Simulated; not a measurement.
# Simulated STM of O2 on hBN, other site

Aim: Tersoff-Hamann images and vacuum spectra of O2 on hBN, other site.

Calculated with an electronic-structure code; plane-wave DFT, PBE-D4, built-in PAW, in the first sound run; inputs show where later runs differ.

**1. The structure**

The cell holds 34 atoms: 16 B, 16 N and 2 O. Cell: a = 10.048 Å, b = 10.048 Å, c = 20.100 Å, α = 90.0°, β = 90.0°, γ = 120.0°. Vacuum lies along c.

Coordinates:

```xyz
34
Lattice="10.0480 0.0000 0.0000 -5.0240 8.7018 0.0000 0.0000 0.0000 20.1000" Properties=species:S:1:pos:R:3
B     0.0000    1.4503    8.5000
B    -1.2560    3.6258    8.5000
B    -2.5120    5.8012    8.5000
B    -3.7680    7.9767    8.5000
N     1.2560    0.7252    8.5000
N     0.0000    2.9006    8.5000
N    -1.2560    5.0761    8.5000
N    -2.5120    7.2515    8.5000
B     2.5120    1.4503    8.5000
B     1.2560    3.6258    8.5000
B     0.0000    5.8012    8.5000
B    -1.2560    7.9767    8.5000
N     3.7680    0.7252    8.5000
N     2.5120    2.9006    8.5000
N     1.2560    5.0761    8.5000
N     0.0000    7.2515    8.5000
B     5.0240    1.4503    8.5000
B     3.7680    3.6258    8.5000
B     2.5120    5.8012    8.5000
B     1.2560    7.9767    8.5000
N     6.2800    0.7252    8.5000
N     5.0240    2.9006    8.5000
N     3.7680    5.0761    8.5000
N     2.5120    7.2515    8.5000
B     7.5360    1.4503    8.5000
B     6.2800    3.6258    8.5000
B     5.0240    5.8012    8.5000
B     3.7680    7.9767    8.5000
N     8.7920    0.7252    8.5000
N     7.5360    2.9006    8.5000
N     6.2800    5.0761    8.5000
N     5.0240    7.2515    8.5000
O     1.2560    1.3481   11.6000
O     1.2560    0.1022   11.6000
```

**2. Relaxation**

The structure is relaxed first, because levels and dipoles at a surface follow the positions of the outer atoms.

The input, input.yaml:

```yaml
crystal:
  lattice:
    - [10.048, 0.0, 0.0]
    - [-5.024, 8.7018232572, 0.0]
    - [0.0, 0.0, 20.1]
  atoms:
    - { symbol: B, position: [0.08333333, 0.16666667, 0.4228855721] }
    - { symbol: B, position: [0.08333333, 0.41666667, 0.4228855721] }
    - { symbol: B, position: [0.08333333, 0.66666667, 0.4228855721] }
    - { symbol: B, position: [0.08333333, 0.91666667, 0.4228855721] }
    - { symbol: "N", position: [0.16666667, 0.08333333, 0.4228855721] }
    - { symbol: "N", position: [0.16666667, 0.33333333, 0.4228855721] }
    - { symbol: "N", position: [0.16666667, 0.58333333, 0.4228855721] }
    - { symbol: "N", position: [0.16666667, 0.83333333, 0.4228855721] }
    - { symbol: B, position: [0.33333333, 0.16666667, 0.4228855721] }
    - { symbol: B, position: [0.33333333, 0.41666667, 0.4228855721] }
    - { symbol: B, position: [0.33333333, 0.66666667, 0.4228855721] }
    - { symbol: B, position: [0.33333333, 0.91666667, 0.4228855721] }
    - { symbol: "N", position: [0.41666667, 0.08333333, 0.4228855721] }
    - { symbol: "N", position: [0.41666667, 0.33333333, 0.4228855721] }
    - { symbol: "N", position: [0.41666667, 0.58333333, 0.4228855721] }
    - { symbol: "N", position: [0.41666667, 0.83333333, 0.4228855721] }
    - { symbol: B, position: [0.58333333, 0.16666667, 0.4228855721] }
    - { symbol: B, position: [0.58333333, 0.41666667, 0.4228855721] }
    - { symbol: B, position: [0.58333333, 0.66666667, 0.4228855721] }
    - { symbol: B, position: [0.58333333, 0.91666667, 0.4228855721] }
    - { symbol: "N", position: [0.66666667, 0.08333333, 0.4228855721] }
    - { symbol: "N", position: [0.66666667, 0.33333333, 0.4228855721] }
    - { symbol: "N", position: [0.66666667, 0.58333333, 0.4228855721] }
    - { symbol: "N", position: [0.66666667, 0.83333333, 0.4228855721] }
    - { symbol: B, position: [0.83333333, 0.16666667, 0.4228855721] }
    - { symbol: B, position: [0.83333333, 0.41666667, 0.4228855721] }
    - { symbol: B, position: [0.83333333, 0.66666667, 0.4228855721] }
    - { symbol: B, position: [0.83333333, 0.91666667, 0.4228855721] }
    - { symbol: "N", position: [0.91666667, 0.08333333, 0.4228855721] }
    - { symbol: "N", position: [0.91666667, 0.33333333, 0.4228855721] }
    - { symbol: "N", position: [0.91666667, 0.58333333, 0.4228855721] }
    - { symbol: "N", position: [0.91666667, 0.83333333, 0.4228855721] }
    - { symbol: O, position: [0.2024624983, 0.1549249965, 0.5771144279], spin: 1.0 }
    - { symbol: O, position: [0.1308708351, 0.0117416701, 0.5771144279] }
magnetization:
  spin_polarized: true
kpoints:
  mp_grid: { grid: [4, 4, 1] }
hamiltonian:
  xc: pbe
  dispersion: d4
scf:
  occupations: { method: fermi_dirac, width: 0.05 }
  convergence: { dr2_threshold: 1.0e-08 }
efield:
  axis: 3
  dipole_correction: true
  ramp_position: 0.97
  ramp_width: 0.06
relax:
  f_tol: 0.015
  max_steps: 90
  constraints: [{ sites: [0] }]
output:
  write_potential: true
  write_density: true
  volumetric_format: npy
```

The run is started by

```bash
dft run input.yaml --threads 4 --pin off --max-ram 6144MiB --backend cpu --events-out ev --progress --plain --runs-dir out
```

Numbers of over 12 decimals in the logs are rounded to 6 here.

The program printed:

```text
Warning: crystal.symmetry: narrowed to the stabiliser of the relax constraints — unitary ops 2 → 1; lowered at sites 0, 8 (the operations that carried what is held of a site onto what its image site leaves free; the constrained walk keeps no symmetry that its constraints do not admit)
Engine: dft, aarch64-unknown-linux-gnu
Pseudopotentials: kind: paw
Pseudopotential: B, paw, valence charge 3, recommended cutoff 420 eV (normal), B.paw
Pseudopotential: N, paw, valence charge 5, recommended cutoff 420 eV (normal), N.paw
Pseudopotential: O, paw, valence charge 6, recommended cutoff 420 eV (normal), O.paw
Functional definition: PBE
  parameter kappa = 0.804
  parameter beta = 0.066725
  exchange = pbe_x(kappa = kappa, mu = beta*pi^2/3)
  correlation = pbe_c(beta = beta)
Crystal: 34 atoms, lattice volume = 1757.462 Å³
Basis set: ecut = 420 eV, 34447 PW (Γ), exchange–correlation on 144×144×270 points (8 copies of the dense FFT grid, shifted against one another)
Bands: 105, of which v1, the nominal top of the filled ones, is band 70 counted from 1 (69 counted from 0)
Symmetry: 1 space group operations
k-points: 10 of 16 (time reversal used)
Non-local potential: B, projectors of the file, l = 0: 2, l = 1: 2, l = 2: 1
Non-local potential: N, projectors of the file, l = 0: 2, l = 1: 2, l = 2: 1
Non-local potential: O, projectors of the file, l = 0: 2, l = 1: 2, l = 2: 1
PAW form: soft (Blöchl's): semilocal exchange-correlation on the pseudo side does not see the compensation charge
PAW one-centre angular grid: B, 110 points (default); XC on 64 Gauss nodes
PAW one-centre angular grid: N, 110 points (default); XC on 64 Gauss nodes
PAW one-centre angular grid: O, 110 points (default); XC on 64 Gauss nodes
Starting moments: Σ|m| = 1 μB on 1 of 34 sites
Initial wavefunctions: pseudopotential atomic-orbital guess
Functional: x = pbe(κ = 0.804, μ = 0.219515), c = pbe(β = 0.066725)
SCF iter   1: F=—  HF=-9840.986411 eV  |F-HF|=—  |Δ(HF+E_count)|=         —  Δρ=3.59e-2 (↑3.59e-2 ↓3.46e-2)  dr2=8.38e1  dr2_m=1.23e0  M=1.998 μB ∫|m|=2.010 μB  β_m=1.00  ethr=3.10e-3  p=0.000 e·Å  D=1.04e-8 V/Å  ΔV_dip=-0.00 eV  dr2_dipole=1.98e-4  V_vac-E_F(+/−)=6.76/6.76 eV  ⟨swp⟩=8.2  Hψ=11473  notcnv=0  defer=81
efield: sawtooth ramp at fractional position 0.9700 (set: `efield.ramp_position`, or a place that a band, a saddle search or an elastic batch's reference lends), width 0.0600; the density the first Hamiltonian is built on has a dipole p = 0.000 e·Å; the dipole correction subtracts the counter field D = 1.04e-8 V/Å, which shifts the + side's vacuum level by -0.00 eV against the − side's; the planar-averaged density in the ramp window peaks in size at 1.7e-7 e/Å³
preconditioner: auto → Resta (q_TF=auto, 1.790 Å⁻¹)  ε∞=1.4  [insulator: Δε(μ)=0.715 eV  Ē_g=13.733 eV  σ=0.050 eV  W_gap=1.00  n_scr=172 (ndim 8)  ℏωp=9.1 eV  f_vac=0.749  D(μ)=0.04/eV (n_scr^D=0)  ε∞_Penn≈1.4  vacuum switching on, ρ_ref=1.4e-2 e/Å³]
spin=Collinear: Resta preconditioning applied to the charge; magnetization (m = ρ↑ − ρ↓) channel mixes plain (no charge-response kernel on spin).
SCF iter   2: F=—  HF=-9817.597376 eV  |F-HF|=—  |Δ(HF+E_count)|=    2.34e1  Δρ=1.58e-2 (↑1.56e-2 ↓1.58e-2)  dr2=1.61e1  dr2_m=8.39e-2  M=2.000 μB ∫|m|=2.041 μB  β_m=0.30  ethr=3.10e-3  p=0.009 e·Å  D=9.55e-4 V/Å  ΔV_dip=-0.02 eV  dr2_dipole=1.87e-5  V_vac-E_F(+/−)=6.47/6.49 eV  ⟨swp⟩=3.7  Hψ=5257  notcnv=0  defer=554  κ⁻¹=1.0e0(r=1)
SCF iter   3: F=—  HF=-9812.693829 eV  |F-HF|=—  |Δ(HF+E_count)|=    4.90e0  Δρ=8.63e-3 (↑8.63e-3 ↓8.35e-3)  dr2=3.10e0  dr2_m=1.56e-2  M=2.000 μB ∫|m|=2.047 μB  β_m=1.00  ethr=3.10e-3  p=0.011 e·Å  D=1.14e-3 V/Å  ΔV_dip=-0.02 eV  dr2_dipole=9.92e-7  V_vac-E_F(+/−)=6.09/6.11 eV  ⟨swp⟩=2.6  Hψ=3928  notcnv=0  defer=564  κ⁻¹=4.5e-2(r=2)
SCF iter   4: F=—  HF=-9811.908725 eV  |F-HF|=—  |Δ(HF+E_count)|=   7.85e-1  Δρ=5.02e-3 (↑3.69e-3 ↓5.02e-3)  dr2=7.06e-1  dr2_m=4.45e-2  M=2.000 μB ∫|m|=2.060 μB  β_m=0.30  ethr=2.21e-3  p=0.007 e·Å  D=7.01e-4 V/Å  ΔV_dip=-0.01 eV  dr2_dipole=3.14e-6  V_vac-E_F(+/−)=5.67/5.68 eV  ⟨swp⟩=2.9  Hψ=3506  notcnv=0  defer=552  κ⁻¹=4.1e-2(r=3)
SCF iter   5: F=—  HF=-9811.835798 eV  |F-HF|=—  |Δ(HF+E_count)|=   7.29e-2  Δρ=1.37e-3 (↑1.14e-3 ↓1.37e-3)  dr2=4.03e-2  dr2_m=6.40e-3  M=2.000 μB ∫|m|=2.051 μB  β_m=1.00  ethr=5.04e-4  p=0.002 e·Å  D=2.51e-4 V/Å  ΔV_dip=-0.01 eV  dr2_dipole=3.62e-6  V_vac-E_F(+/−)=5.45/5.45 eV  ⟨swp⟩=2.8  Hψ=3700  notcnv=0  defer=552  κ⁻¹=7.0e-5(r=4)
SCF iter   6: F=—  HF=-9811.865094 eV  |F-HF|=—  |Δ(HF+E_count)|=   2.93e-2  Δρ=7.27e-4 (↑4.69e-4 ↓7.27e-4)  dr2=2.06e-2  dr2_m=6.36e-4  M=2.000 μB ∫|m|=2.050 μB  β_m=1.00  ethr=2.88e-5  p=-0.006 e·Å  D=-6.64e-4 V/Å  ΔV_dip=0.01 eV  dr2_dipole=4.30e-7  V_vac-E_F(+/−)=5.41/5.40 eV  ⟨swp⟩=2.0  Hψ=3259  notcnv=0  defer=558  κ⁻¹=8.5e-6(r=5)
SCF iter   7: F=—  HF=-9811.872951 eV  |F-HF|=—  |Δ(HF+E_count)|=   7.86e-3  Δρ=2.97e-4 (↑2.45e-4 ↓2.97e-4)  dr2=2.19e-4  dr2_m=1.12e-3  M=2.000 μB ∫|m|=2.051 μB  β_m=0.30  ethr=1.47e-5  p=-0.005 e·Å  D=-4.77e-4 V/Å  ΔV_dip=0.01 eV  dr2_dipole=2.02e-8  V_vac-E_F(+/−)=5.41/5.40 eV  ⟨swp⟩=2.0  Hψ=2915  notcnv=0  defer=558  κ⁻¹=9.5e-7(r=6)
SCF iter   8: F=—  HF=-9811.879104 eV  |F-HF|=—  |Δ(HF+E_count)|=   6.15e-3  Δρ=2.70e-4 (↑1.81e-4 ↓2.70e-4)  dr2=1.83e-4  dr2_m=8.16e-4  M=2.000 μB ∫|m|=2.051 μB  β_m=0.30  ethr=1.56e-7  p=-0.004 e·Å  D=-4.46e-4 V/Å  ΔV_dip=0.01 eV  dr2_dipole=3.34e-12  V_vac-E_F(+/−)=5.40/5.39 eV  ⟨swp⟩=2.5  Hψ=2866  notcnv=0  defer=558  κ⁻¹=1.3e-7(r=7)
SCF iter   9: F=—  HF=-9811.882217 eV  |F-HF|=—  |Δ(HF+E_count)|=   3.11e-3  Δρ=2.14e-4 (↑1.52e-4 ↓2.14e-4)  dr2=1.04e-4  dr2_m=5.33e-4  M=2.000 μB ∫|m|=2.052 μB  β_m=0.30  ethr=1.30e-7  p=-0.004 e·Å  D=-4.39e-4 V/Å  ΔV_dip=0.01 eV  dr2_dipole=2.59e-10  V_vac-E_F(+/−)=5.40/5.39 eV  ⟨swp⟩=2.0  Hψ=2602  notcnv=0  defer=558  κ⁻¹=3.7e-8(r=8)
SCF iter  10: F=—  HF=-9811.883830 eV  |F-HF|=—  |Δ(HF+E_count)|=   1.61e-3  Δρ=1.89e-4 (↑1.18e-4 ↓1.89e-4)  dr2=1.39e-4  dr2_m=3.75e-4  M=2.000 μB ∫|m|=2.052 μB  β_m=0.30  ethr=7.40e-8  p=-0.004 e·Å  D=-4.35e-4 V/Å  ΔV_dip=0.01 eV  dr2_dipole=6.55e-10  V_vac-E_F(+/−)=5.40/5.39 eV  ⟨swp⟩=2.0  Hψ=2598  notcnv=0  defer=558  κ⁻¹=3.8e-9(r=8)
SCF iter  11: F=—  HF=-9811.885004 eV  |F-HF|=—  |Δ(HF+E_count)|=   1.17e-3  Δρ=3.25e-4 (↑6.39e-5 ↓3.25e-4)  dr2=1.98e-3  dr2_m=5.05e-4  M=2.000 μB ∫|m|=2.052 μB  β_m=0.30  ethr=7.40e-8  p=-0.005 e·Å  D=-4.67e-4 V/Å  ΔV_dip=0.01 eV  dr2_dipole=2.56e-8  V_vac-E_F(+/−)=5.40/5.39 eV  ⟨swp⟩=3.0  Hψ=2981  notcnv=0  defer=558  κ⁻¹=2.0e-8(r=8)
[...]
NSCF: frozen V_eff on 10 k-points
the band table was solved once a step of the walk had ended and its energy, with any forces and stress, was formed, with the checks that follow a solve (15090 applications of the Hamiltonian). They found nothing against the state; the energy, forces and stress were not computed again (output.eigenvalues in the input reference)
WARN: The output density's exchange-correlation potential varies sharply where the density is thin. Do not read a vacuum level from v_tot or v_xc, or from such a field of the output density. On a cell that repeats whose density bears no net charge and no dipole along the vacuum's axis use v_es (v_loc + v_h of the components); under efield.dipole_correction with no amplitude use v_es + v_field, which holds any externa [...]
SCF converged after 9 iterations
Stability not checked: this state was not tested for a lower state beside it, because the mixer in use, unlike msr1, does not test its closes by its own steps (another_mixer; see scf.mixing.algorithm and scf.lower_state_search)
Magnetization: 2.0000 μB (71.0000 up, 69.0000 down)
Absolute magnetization: 2.0507 μB (∫|ρ↑−ρ↓|, with the PAW one-centre terms)
Spin contamination: 0.0046 ħ² per cell (⟨S²⟩ above its minimum at these occupations)
Per-site moments (μB) at R_I (Å): [(5.22575558744268e-6, 0.598205), (-7.572800953290552e-6, 0.598257), (-1.2385406297493395e-5, 0.598228), (-0.000137688, 0.598174), (0.000309924, 0.598174), (6.225954406105982e-5, 0.598205), (4.709414990769123e-5, 0.598247), (0.00188043, 0.598217), (5.0420550318779145e-6, 0.598203), (-6.820062984923328e-6, 0.598231), (5.538580837658547e-6, 0.598247), (1.0445868912697526e-6, 0.598234), [...]
Free energy (F): -9811.918949 eV
Harris-Foulkes:  -9811.918949 eV  (|F-HF|=4.42e-10)
Internal energy: -9811.918945 eV  (E = F + TS)
E sigma→0 (E₀):  -9811.918947 eV
Entropy (-TS):   -0.000004 eV (-0.000 meV/atom)
Fermi energy:    -3.419452 eV
Dipole field:    D = -0.000678 V/Å  (p = -0.006583 e·Å, saw-weighted, corrected)
Work function:   Φ+ = 5.2751 eV   Φ− = 5.2614 eV
Levels:          The Fermi level and band energies are counted from a zero that moves with the ramp; work functions are not
--- Per-component energies (eV) ---
  E_band       = -1591.166497
  E_kinetic    = 3265.368597
  E_local      = -56215.057539  (includes V_loc(G=0)·N_el)
  E_nonlocal   = 1021.197749
  E_hartree    = 26389.896646
  E_xc         = -1615.083753
  E_vxc        = -2007.849268  (∫ρ·V_xc dr)
  E_paw        = -3622.986721  (= ΣΔE_a)
  E_vpaw       = -434.505418  (= ΣTr[D̂ρ^β])
  E_aug_tail   = 0.006309  (compensation charges beyond the density's cutoff)
  E_efield     = 0.000002  (sawtooth field / dipole correction)
  E_vefield    = -0.120148  (∫n·V_field dr)
  E_ewald      = 20967.886999
  E_disp       = -3.147235  (pairwise vdW)
  E_smearing   = -0.000004  (= −TS)
  E_closure    = 0.000000  (closes the sum)
  Σ components = -9811.918949   (vs F -9811.918949, Δ=0.00e0)
--- Forces (eV/Å), atoms counted from 1 ---
  atom   1  B     -0.00033795     0.00028311     0.00051217
  atom   2  B     -0.00003427     0.00007003     0.00039085
  atom   3  B     -0.00009897    -0.00006459     0.00009068
  atom   4  B      0.00000886    -0.00030052    -0.00113727
  atom   5  N     -0.00005969    -0.00028504     0.00089238
  atom   6  N      0.00009635    -0.00014733    -0.00064363
  atom   7  N     -0.00001497    -0.00006088    -0.00019851
  atom   8  N     -0.00005738     0.00020319     0.00067137
  atom   9  B      0.00034077     0.00017037    -0.00048568
  atom  10  B     -0.00002904     0.00000434    -0.00026102
  atom  11  B      0.00003291     0.00001431     0.00000852
  atom  12  B     -0.00001775    -0.00005241    -0.00022058
  atom  13  N     -0.00010796     0.00004653     0.00022031
  atom  14  N     -0.00002614    -0.00008239     0.00008254
  atom  15  N     -0.00000008     0.00002354     0.00006941
  atom  16  N     -0.00001787     0.00001922    -0.00009971
  atom  17  B      0.00000898     0.00006641     0.00027880
  atom  18  B     -0.00001293    -0.00001265     0.00051103
  atom  19  B      0.00001715    -0.00002922     0.00008247
  atom  20  B     -0.00000466    -0.00004738     0.00044352
  atom  21  N      0.00001529     0.00003305    -0.00025195
  atom  22  N     -0.00003793    -0.00004222    -0.00030951
  atom  23  N     -0.00002344    -0.00001886    -0.00023996
  atom  24  N     -0.00000890     0.00002125     0.00000045
  atom  25  B     -0.00005747    -0.00004575     0.00003194
  atom  26  B      0.00008709    -0.00000356     0.00022810
  atom  27  B      0.00005397     0.00001149    -0.00003036
  atom  28  B      0.00001535     0.00002987    -0.00039905
  atom  29  N      0.00004552    -0.00003745    -0.00047472
  atom  30  N     -0.00004909     0.00002932    -0.00023319
  atom  31  N      0.00001550     0.00002453    -0.00010845
  atom  32  N      0.00007247     0.00009314     0.00071920
  atom  33  O      0.00015953    -0.00151751    -0.00007620
  atom  34  O      0.00002481     0.00162761     0.00005635
  max |Σ_I F_I| component: 1.20e-4 eV/Å
--- Band table (eV; the first three rows and the last of 20) ---
  k-point 0 ↑: bands = [... 66 lower, -5.0057, -4.9660, -4.8775, -4.8641, -4.8404, 0.7227, 0.8051, 0.8063, ... 31 higher]
  k-point 1 ↑: bands = [... 66 lower, -4.9974, -4.9098, -4.8965, -4.4431, -4.4349, 0.8440, 0.9297, 0.9350, ... 31 higher]
  k-point 2 ↑: bands = [... 66 lower, -4.9863, -4.9808, -4.9550, -4.1728, -4.1680, 0.7804, 0.7821, 1.1662, ... 31 higher]
  k-point 9 ↓: bands = [... 66 lower, -4.9859, -4.1735, -4.1724, -2.7470, -2.7411, 0.7809, 0.7837, 1.2032, ... 31 higher]
--- Relaxed structure (14 steps of the walk, 14 accepted, 0 SCFs on fresh bases) ---
  F+E_penalty+E_count = -9811.91894858 eV   max|allowed force component| = 1.628e-3 eV/Å
  atoms:
    - { symbol: B, position: [0.083333, 0.166667, 0.422886] }
    - { symbol: B, position: [0.083313, 0.416660, 0.423412] }
    - { symbol: B, position: [0.083307, 0.666668, 0.423242] }
    - { symbol: B, position: [0.083305, 0.916663, 0.422573] }
    - { symbol: N, position: [0.166628, 0.083307, 0.422305] }
    - { symbol: N, position: [0.166640, 0.333319, 0.423219] }
    - { symbol: N, position: [0.166638, 0.583334, 0.423427] }
    - { symbol: N, position: [0.166642, 0.833344, 0.422879] }
    - { symbol: B, position: [0.333282, 0.166667, 0.422880] }
    - { symbol: B, position: [0.333302, 0.416654, 0.423288] }
    - { symbol: B, position: [0.333304, 0.666661, 0.423435] }
    - { symbol: B, position: [0.333305, 0.916666, 0.423168] }
    - { symbol: N, position: [0.416619, 0.083330, 0.423233] }
    - { symbol: N, position: [0.416628, 0.333319, 0.423207] }
    - { symbol: N, position: [0.416639, 0.583330, 0.423443] }
    - { symbol: N, position: [0.416638, 0.833337, 0.423427] }
    - { symbol: B, position: [0.583303, 0.166670, 0.423458] }
    - { symbol: B, position: [0.583296, 0.416660, 0.423404] }
    - { symbol: B, position: [0.583306, 0.666661, 0.423435] }
    - { symbol: B, position: [0.583308, 0.916667, 0.423484] }
    - { symbol: N, position: [0.666642, 0.083335, 0.423540] }
    - { symbol: N, position: [0.666638, 0.333332, 0.423482] }
    - { symbol: N, position: [0.666644, 0.583334, 0.423425] }
    - { symbol: N, position: [0.666648, 0.833337, 0.423430] }
    - { symbol: B, position: [0.833316, 0.166670, 0.423467] }
    - { symbol: B, position: [0.833309, 0.416669, 0.423474] }
    - { symbol: B, position: [0.833310, 0.666668, 0.423243] }
    - { symbol: B, position: [0.833310, 0.916666, 0.423178] }
    - { symbol: N, position: [0.916659, 0.083330, 0.423248] }
    - { symbol: N, position: [0.916643, 0.333332, 0.423489] }
    - { symbol: N, position: [0.916647, 0.583345, 0.423337] }
    - { symbol: N, position: [0.916650, 0.833344, 0.422886] }
    - { symbol: O, position: [0.164751, 0.076660, 0.586289] }
    - { symbol: O, position: [0.094388, -0.062838, 0.581070] }
```

It took 20 min on 4 threads of Arm Neoverse V2, shared host; peak memory 5 GiB.

Step by step:

| step | energy less that of the first step (eV) | largest force component (eV/Å) |
| --- | --- | --- |
| 1 | 0.0000 | 1.7658 |
| 2 | -0.0284 | 0.6479 |
| 3 | -0.0318 | 0.0617 |
| 4 | -0.0321 | 0.0240 |
| 5 | -0.0322 | 0.0015 |
| 6 | -0.0323 | 0.0046 |
| 7 | -0.0324 | 0.0087 |
| 8 | -0.0326 | 0.0292 |
| 9 | -0.0328 | 0.0731 |
| 10 | -0.0330 | 0.1313 |
| 11 | -0.0333 | 0.1150 |
| 12 | -0.0336 | 0.0197 |
| 13 | -0.0336 | 0.0182 |
| 14 | -0.0336 | 0.0016 |

The atoms that moved most (Å):

```csv
atom,dx,dy,dz,length
O33,0.014,-0.681,0.184,0.706
O34,0.008,-0.649,0.080,0.654
N21,0.000,0.000,0.013,0.013
N30,0.000,0.000,0.012,0.012
B20,0.000,0.000,0.012,0.012
N22,0.000,0.000,0.012,0.012
B26,0.000,0.000,0.012,0.012
B25,0.000,0.000,0.012,0.012
```

The relaxed structure:

```xyz
34
Lattice="10.0480 0.0000 0.0000 -5.0240 8.7018 0.0000 0.0000 0.0000 20.1000" Properties=species:S:1:pos:R:3
B     0.0000    1.4503    8.5000
B    -1.2562    3.6257    8.5106
B    -2.5123    5.8012    8.5072
B    -3.7683    7.9766    8.4937
N     1.2557    0.7249    8.4883
N    -0.0002    2.9005    8.5067
N    -1.2563    5.0761    8.5109
N    -2.5123    7.2516    8.4999
B     2.5115    1.4503    8.4999
B     1.2557    3.6257    8.5081
B    -0.0003    5.8012    8.5110
B    -1.2563    7.9767    8.5057
N     3.7675    0.7251    8.5070
N     2.5117    2.9005    8.5065
N     1.2557    5.0760    8.5112
N    -0.0003    7.2516    8.5109
B     5.0237    1.4503    8.5115
B     3.7677    3.6257    8.5104
B     2.5118    5.8012    8.5110
B     1.2557    7.9767    8.5120
N     6.2797    0.7252    8.5132
N     5.0237    2.9006    8.5120
N     3.7678    5.0761    8.5108
N     2.5118    7.2516    8.5109
B     7.5358    1.4503    8.5117
B     6.2797    3.6258    8.5118
B     5.0238    5.8012    8.5072
B     3.7678    7.9767    8.5059
N     8.7919    0.7251    8.5073
N     7.5358    2.9006    8.5121
N     6.2797    5.0762    8.5091
N     5.0238    7.2516    8.5000
O     1.2703    0.6671   11.7844
O     1.2641   -0.5468   11.6795
```

Numbers from this step:

- total moment: 2.000 μB
- dipole along the normal: -0.006583 e·Å

Site moment by element, in μB:

```
element  atoms   mean  spread (r.m.s.)  least  largest
      B     16  0.000            0.000  0.000    0.000
      N     16  0.000            0.001  0.000    0.002
      O      2  0.555            0.001  0.554    0.556
```

The atoms farthest from the mean of their element:

```csv
atom,"x, y, z (Å)",site moment (μB)
N8,"-2.51, 7.25, 8.50",0.002
N32,"5.02, 7.25, 8.50",0.002
O34,"1.26, -0.55, 11.68",0.554
O33,"1.27, 0.67, 11.78",0.556
N15,"1.26, 5.08, 8.51",0.000
N23,"3.77, 5.08, 8.51",0.000
N7,"-1.26, 5.08, 8.51",0.000
N16,"0.00, 7.25, 8.51",0.000
```

The relaxation took 14 steps and lowered the energy by 0.034 eV; the largest force on the free atoms ends at 0.0016 eV/Å.

The gap is 1.30 eV.

(Part 1 of 3 ends here.)

[Logs are printed without paths, hosts, clocks, repeated set-up lines and the standing remarks that a program may print on its own settings, such as how far it seeks lower states.]

[Hosts, paths, dates, database ids (printed as entryN), source tags and the programs' standing remarks are cut or masked in the printed files.]
